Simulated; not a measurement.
Records of electronic-structure calculations.

```
Slab bands of 3 layers of Bi on Au(111)
1.0
     2.88500    0.00000    0.00000
     1.44250    2.49848    0.00000
     0.00000    0.00000   41.55589
Au Bi
8 3
Direct
  0.66667 0.66667 0.21063
  0.00000 0.00000 0.27085
  0.33333 0.33333 0.32995
  0.66667 0.66667 0.38663
  0.00000 0.00000 0.44332
  0.33333 0.33333 0.50000
  0.66667 0.66667 0.55927
  0.00000 0.00000 0.61929
  0.33333 0.33333 0.68777
  0.66667 0.66667 0.77465
  0.00000 0.00000 0.86415
# method: plane-wave DFT, PBE, built-in PAW (and 2 further levels or steps)
# program: unnamed code
# settings of one run: cutoff 420 eV, 18×18×1 k-mesh, Fermi-Dirac occupations, smearing width 0.05 eV, surface 3 layers of Bi on Au(111), PAW set soft 2
# cost: 5 runs, 62 min in all on 4 threads of Intel Xeon Platinum 8259CL at 2.50GHz (Skylake/Cascade Lake), shared host (the runs of this entry)
# notes: The program’s warnings: vacuum density over bound and xc potential rough in thin density. In a stack or overlayer this thin such levels are confined to a layer and are no surface states in the usual sense. Levels are listed where the outer two layers of both faces together hold 0.3 more of the projected weight than an even spread would give them (0.9 at most); these levels are without spin-orbit coupling; free-electron-like surface states are only partly caught by such projections, and levels that are merely confined by the slab can pass too. The in-plane lattice is held at a typed value, so part of the relaxation answers the strain against the functional’s own lattice constant. [rest of the remark cut]
# work function, upper face: 3.95 eV
# work function, lower face: 5.24 eV
# largest split over 2k that stays linear in k: 0.815 eV Å
# level with weight on the outer layers nearest the Fermi level at K: 1.43 eV
# level with weight on the outer layers nearest the Fermi level at M: -0.104 eV
```

[Logs are printed without paths, hosts, clocks, repeated set-up lines and the standing remarks that a program may print on its own settings, such as how far it seeks lower states.]

[Hosts, paths, dates, database ids (printed as entryN), source tags and the programs' standing remarks are cut or masked in the printed files.]

[Maps of the electrostatic potential energy from the program leave out the sawtooth potential of an applied field or a dipole correction, so their vacuum need not be flat; planar profiles and work functions include it.]
